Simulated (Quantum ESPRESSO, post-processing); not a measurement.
# CdF2 (fluorite type): gap and tunnelling decay against the lattice constant, part 4 of 4

Wanted: energy, gap and decay constants of CdF2 (fluorite type) over a range of lattice constants.

Quantum ESPRESSO 7.5; plane-wave DFT, PBE, GBRV ultrasoft pseudopotentials.

So far. Step 6 (SCF with pw.x, a = 5.481 Å): The run needed 9 iterations to bring the estimated error under 1e-09 Ry.

## 10. Self-consistent run, a = 5.81 Å

a4.scf.in reads:

```
&control
  prefix = 'a4.scf'
  outdir = './out'
  pseudo_dir = './pseudo'
  calculation = 'scf'
  tprnfor = .true.
/
&system
  ibrav = 0
  nat = 6
  ntyp = 2
  ecutwfc = 40
  ecutrho = 200
  occupations = 'fixed'
  nbnd = 30
/
&electrons
  conv_thr = 1e-09
  mixing_beta = 0.6
  electron_maxstep = 120
/
ATOMIC_SPECIES
  Cd  112.4140  cd_pbe_v1.uspp.F.UPF
  F   18.9984  f_pbe_v1.4.uspp.F.UPF
CELL_PARAMETERS angstrom
  4.10829039869384 0.00000000000000 0.00000000000000
  0.00000000000000 4.10829039869384 0.00000000000000
  0.00000000000000 0.00000000000000 5.81000000000000
ATOMIC_POSITIONS crystal
  Cd  0.000000000000 0.000000000000 0.000000000000
  F   0.500000000000 0.000000000000 0.250000000000
  F   0.000000000000 0.500000000000 0.250000000000
  Cd  0.500000000000 0.500000000000 0.500000000000
  F   0.500000000000 0.000000000000 0.750000000000
  F   0.000000000000 0.500000000000 0.750000000000
K_POINTS automatic
  6 6 6 0 0 0
```

Command:

```console
$ OMP_NUM_THREADS=1 mpirun -n 4 pw.x -nk 4 -in a4.scf.in > a4.scf.out
```

Log:

```text
[banner, memory and clock lines left out]
Program PWSCF v.7.5 starts
[...]
Message from routine setup:
[...]
number of electrons       =        52.00
     number of Kohn-Sham states=           30
     kinetic-energy cutoff     =      40.0000  Ry
     charge density cutoff     =     200.0000  Ry
[...]
number of k points=    40
[...]
Dense  grid:    31469 G-vectors     FFT dimensions: (  36,  36,  50)
[...]
negative rho (up, down):  4.183E-02 0.000E+00
     Starting wfcs are   34 randomized atomic wfcs
[...]
negative rho (up, down):  4.117E-02 0.000E+00
[...]
estimated scf accuracy    <       0.31415760 Ry
[...]
negative rho (up, down):  4.155E-02 0.000E+00
[...]
estimated scf accuracy    <       0.24276307 Ry
[...]
negative rho (up, down):  4.163E-02 0.000E+00
[...]
estimated scf accuracy    <       0.00590344 Ry
[...]
negative rho (up, down):  4.159E-02 0.000E+00
[...]
estimated scf accuracy    <       0.00027095 Ry
[...]
negative rho (up, down):  4.160E-02 0.000E+00
[...]
estimated scf accuracy    <       0.00000778 Ry
[...]
negative rho (up, down):  4.161E-02 0.000E+00
[...]
estimated scf accuracy    <       0.00000676 Ry
[...]
negative rho (up, down):  4.161E-02 0.000E+00
[...]
estimated scf accuracy    <       0.00000004 Ry
[...]
negative rho (up, down):  4.161E-02 0.000E+00
[...]
estimated scf accuracy    <       0.00000005 Ry
[...]
negative rho (up, down):  4.161E-02 0.000E+00
[...]
estimated scf accuracy    <          1.8E-09 Ry
[...]
negative rho (up, down):  4.161E-02 0.000E+00
[...]
highest occupied, lowest unoccupied level (ev):     2.1415    4.4229
!    total energy              =    -424.19832190 Ry
     estimated scf accuracy    <          1.4E-11 Ry
[...]
one-electron contribution =    -153.63442524 Ry
     hartree contribution      =     116.13326860 Ry
     xc contribution           =    -116.04607786 Ry
     ewald contribution        =    -270.65108740 Ry
     convergence has been achieved in  10 iterations
     negative rho (up, down):  4.161E-02 0.000E+00
[...]
Total force =     0.000000     Total SCF correction =     0.000000
[...]
```

Run time: 9.4 s. Hardware: 4 MPI ranks of Intel Xeon 6975P-C (Granite Rapids), shared host; peak memory 0.43 GiB.

Read from the output:

| Property | Result |
| --- | --- |
| free energy | -5771.5122 eV |
| valence top, on the run's zero | 2.141 eV |
| conduction bottom, on the run's zero | 4.423 eV |
| gap by band count | 2.281 eV |

## 11. Complex band structure, a = 5.81 Å

a4.cbs.in reads:

```
&inputcond
  outdir = './out'
  prefixl = 'a4.scf'
  band_file = 'a4.cbs'
  ikind = 0
  ewind = 4.0
  epsproj = 1e-05
  nz1 = 7
  energy0 = 9.99
  denergy = -0.37
/
3
  0.00000000 0.00000000 1.00000000
  0.50000000 0.00000000 1.00000000
  0.50000000 0.50000000 1.00000000
31
```

Command:

```console
$ OMP_NUM_THREADS=1 mpirun -n 4 pwcond.x -in a4.cbs.in > a4.cbs.out
```

Log:

```text
[banner, memory and clock lines left out]
Program PWCOND v.7.5 starts
[citation notice left out]

[...]
./out/a4.scf.save/

[...]
negative rho (up, down):  4.161E-02 0.000E+00
     Reading collected, re-writing distributed wavefunctions

===== INPUT FILE containing the left lead =====

     GEOMETRY:

     lattice parameter (alat)  =       7.7635  a.u.
     the volume                =     661.7516 (a.u.)^3
     the cross section         =      60.2726 (a.u.)^2
     l of the unit cell        =       1.4142 (alat)
[...]
Right moving states:
   k1(2pi/a)   k2(2pi/a)   E-Ef (eV)
  -0.3838027   0.0000000  -0.7400000
  -0.3838027   0.0000000  -0.7400000
 Left moving states:
   k1(2pi/a)   k2(2pi/a)   E-Ef (eV)
   0.3838027   0.0000000  -0.7400000
   0.3838027   0.0000000  -0.7400000

---  E-Ef =   -1.1100000  k =    0.5000000   0.5000000
---  ie =         31  ik =          3
 Nchannels of the left tip =            2
 Right moving states:
   k1(2pi/a)   k2(2pi/a)   E-Ef (eV)
   0.4912861   0.0000000  -1.1100000
   0.4912861   0.0000000  -1.1100000
 Left moving states:
   k1(2pi/a)   k2(2pi/a)   E-Ef (eV)
  -0.4912861   0.0000000  -1.1100000
  -0.4912861   0.0000000  -1.1100000

[...]
```

The job ended after 67 s (4 MPI ranks; peak memory 0.33 GiB).

This step gave:

```
peak of the smallest κ at the zone centre : 0.27 Å⁻¹
peak of the smallest κ at (1/2, 0)        : 0.589 Å⁻¹
```

K across = (0, 0) in the cell's reciprocal vectors; values within 0.0025 1/Å of each other count once, columns are sorted by size at each energy, a dash where no further value was kept. Im kz of the slowest decaying states against energy, zero at the highest filled level of the SCF mesh:

```csv
energy (eV),decay 1 (Å⁻¹),decay 2 (Å⁻¹),decay 3 (Å⁻¹)
-1.11,0.753,0.899,1.27
-0.74,0.347,0.737,1.27
-0.37,0.139,0.561,1.28
0.00,0.22,0.292,0.387
0.37,0.257,0.575,0.639
0.74,0.27,0.672,0.692
1.11,0.265,0.736,0.958
1.48,0.24,0.774,0.781
1.85,0.19,0.804,0.815
2.22,0.076,0.829,0.842
2.59,0.849,0.864,1.18
2.96,0.866,0.881,1.21
3.33,0.879,0.895,1.24
3.70,0.889,0.906,1.26
4.07,0.896,0.915,1.28
4.44,0.901,0.922,1.29
4.81,0.903,0.927,1.30
5.18,0.903,0.93,1.30
5.55,0.9,0.932,1.30
5.92,0.896,0.933,1.07
6.29,0.085,0.889,0.933
6.66,0.176,0.87,0.88
7.03,0.218,0.78,0.869
7.40,0.238,0.69,0.855
7.77,0.236,0.598,0.839
8.14,0.196,0.507,0.819
8.51,0.43,0.797,0.906
8.88,0.381,0.77,0.898
9.25,0.349,0.739,0.889
9.62,0.322,0.702,0.879
9.99,0.292,0.655,0.867
```

## 12. The series side by side

Energy, gap and decay by lattice constant:

```csv
a (Å),energy over the lowest (eV a cell),gap on the mesh (eV),slowest κ at mid-gap (1/Å),at k across,peak of κ at the zone centre (1/Å)
5.152,1.050,3.54,0.341,the zone centre,0.359
5.317,0.243,3.20,0.319,the zone centre,0.334
5.481,0.000,2.88,0.300,the zone centre,0.310
5.646,0.159,2.57,0.279,the zone centre,0.289
5.810,0.598,2.28,0.263,the zone centre,0.270
```

## 13. By hand

Through 10 Å of barrier T ∝ exp(−2κd) is exp(−20 × 0.341) = 0.0011 at a = 5.152 Å and exp(−20 × 0.263) = 0.0052 at 5.810 Å, interfaces aside.

## 14. Summary of results

```json
{
 "lattice constant of least energy": "5.490 Å",
 "at a = 5.152 Å: gap, slowest decay at mid-gap": "3.54 eV, 0.341 1/Å",
 "at a = 5.317 Å: gap, slowest decay at mid-gap": "3.20 eV, 0.319 1/Å",
 "at a = 5.481 Å: gap, slowest decay at mid-gap": "2.88 eV, 0.300 1/Å",
 "at a = 5.646 Å: gap, slowest decay at mid-gap": "2.57 eV, 0.279 1/Å",
 "at a = 5.810 Å: gap, slowest decay at mid-gap": "2.28 eV, 0.263 1/Å"
}
```

**Reading.** At a = 5.481 Å, the point nearest the energy minimum, the gap is 2.88 eV and the slowest state decays with κ = 0.300 1/Å at mid-gap (PBE, GBRV ultrasoft). A third-order Birch-Murnaghan fit puts the least energy at a = 5.490 Å. As the lattice grows from 5.15 to 5.81 Å the gap falls (3.54 to 2.28 eV) and the slowest decay at mid-gap falls (0.341 to 0.263 1/Å). Of the three points across the current, the slowest decay belongs to the zone centre throughout. In a two-band model κ at mid-gap is 0.5123 √(m* E_g/4) with m* in electron masses; the values here ask for m* of 0.46 to 0.50, while κ/E_g runs from 0.096 to 0.115 1/(Å eV). κ at mid-gap is interpolated between grid points. Where the gap is indirect this mass is a fitting number, not a band mass. The structure type is imposed. Only three points across the current were solved, and the gap is that of the SCF mesh. A semilocal gap is too small, and so are decay constants deep inside it. Spin-orbit coupling is left out; depending on the atoms that carry the levels of interest, it can split and shift them by tens to hundreds of meV.

[Logs are printed without paths, hosts, clocks, repeated set-up lines and the standing remarks that a program may print on its own settings, such as how far it seeks lower states.]

[Hosts, paths, dates, database ids (printed as entryN), source tags and the programs' standing remarks are cut or masked in the printed files.]

[Maps of the electrostatic potential energy from the unnamed code leave out the sawtooth potential of an applied field or a dipole correction, so their vacuum need not be flat; planar profiles and work functions include it.]
